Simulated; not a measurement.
Entries from a set of simulations; values are calculated unless marked as measured.

```cif
data_life8
_symmetry_space_group_name_H-M 'P 1'
_symmetry_Int_Tables_number 1
_cell_length_a 4.0588
_cell_length_b 2.8700
_cell_length_c 25.3523
_cell_angle_alpha 90.000
_cell_angle_beta 90.000
_cell_angle_gamma 90.000
_cell_volume 295.32
loop_
_atom_site_label
_atom_site_type_symbol
_atom_site_fract_x
_atom_site_fract_y
_atom_site_fract_z
_atom_site_occupancy
Fe1 Fe 0.00000 0.00000 0.33528 1
Fe2 Fe 0.50000 0.50000 0.33528 1
Fe3 Fe 0.00000 0.50000 0.41532 1
Fe4 Fe 0.50000 0.00000 0.41532 1
Fe5 Fe 0.99992 0.00000 0.48893 1
Fe6 Fe 0.49991 0.50000 0.49016 1
Fe7 Fe 0.99994 0.50000 0.55963 1
Fe8 Fe 0.49980 0.00000 0.56482 1
Li9 Li 0.00028 0.00000 0.64034 1
_calc_subject 'Simulated STM of Fe(110)-(rectangular two-atom cell)-Li, hollow site'
_calc_method 'plane-wave DFT, LDA, built-in PAW; Tersoff-Hamann images (and 3 further levels or steps)'
_calc_program 'unnamed code'
_calc_settings_of_one_run 'cutoff 420 eV, 16×20×1 k-mesh, Fermi-Dirac occupations, smearing width 0.05 eV, collinear spin, surface Fe(110)-(rectangular two-atom cell)-Li, hollow site, biases (-0.3, -1, -2, 0.3, 1, 2) V, heights (2.5, 4) Å, PAW set soft 2, starting moments 2.5 2.5 2.5 2.5 2.5 2.5 2.5 2.5 0 μB'
_calc_cost '6 runs, 35 min in all on 4 threads of Arm Neoverse V1, shared host (the runs of this entry)'
_calc_notes 'The run is spin-polarised, with a total moment of 18.36 μB a cell (absolute 18.84). The program’s warnings: moment headroom below auto and xc potential rough in thin density. The in-plane cell was held at the value typed in, not relaxed.'
_calc_work_function '2.53 eV'
_calc_filled_states_sample_bias_minus_0p3_v_setpoint_the_mean_density_at_2p5_a 'corrugation 0.19 Å, highest over Fe'
_calc_filled_states_sample_bias_minus_0p3_v_setpoint_the_mean_density_at_4_a 'corrugation 0.057 Å, highest over Fe'
_calc_filled_states_sample_bias_minus_1_v_setpoint_the_mean_density_at_2p5_a 'corrugation 0.19 Å, highest over Fe'
_calc_filled_states_sample_bias_minus_1_v_setpoint_the_mean_density_at_4_a 'corrugation 0.055 Å, highest over Fe'
_calc_filled_states_sample_bias_minus_2_v_setpoint_the_mean_density_at_2p5_a 'corrugation 0.14 Å, highest over Fe'
_calc_filled_states_sample_bias_minus_2_v_setpoint_the_mean_density_at_4_a 'corrugation 0.047 Å, highest over Fe'
_calc_empty_states_sample_bias_plus_0p3_v_setpoint_the_mean_density_at_2p5_a 'corrugation 0.24 Å, highest over Fe'
_calc_empty_states_sample_bias_plus_0p3_v_setpoint_the_mean_density_at_4_a 'corrugation 0.057 Å, highest over Fe'
_calc_empty_states_sample_bias_plus_1_v_setpoint_the_mean_density_at_2p5_a 'corrugation 0.31 Å, highest over Fe'
_calc_empty_states_sample_bias_plus_1_v_setpoint_the_mean_density_at_4_a 'corrugation 0.076 Å, highest over Fe'
```

[Logs are printed without paths, hosts, clocks, repeated set-up lines and the standing remarks that a program may print on its own settings, such as how far it seeks lower states.]

[Hosts, paths, dates, database ids (printed as entryN), source tags and the programs' standing remarks are cut or masked in the printed files.]
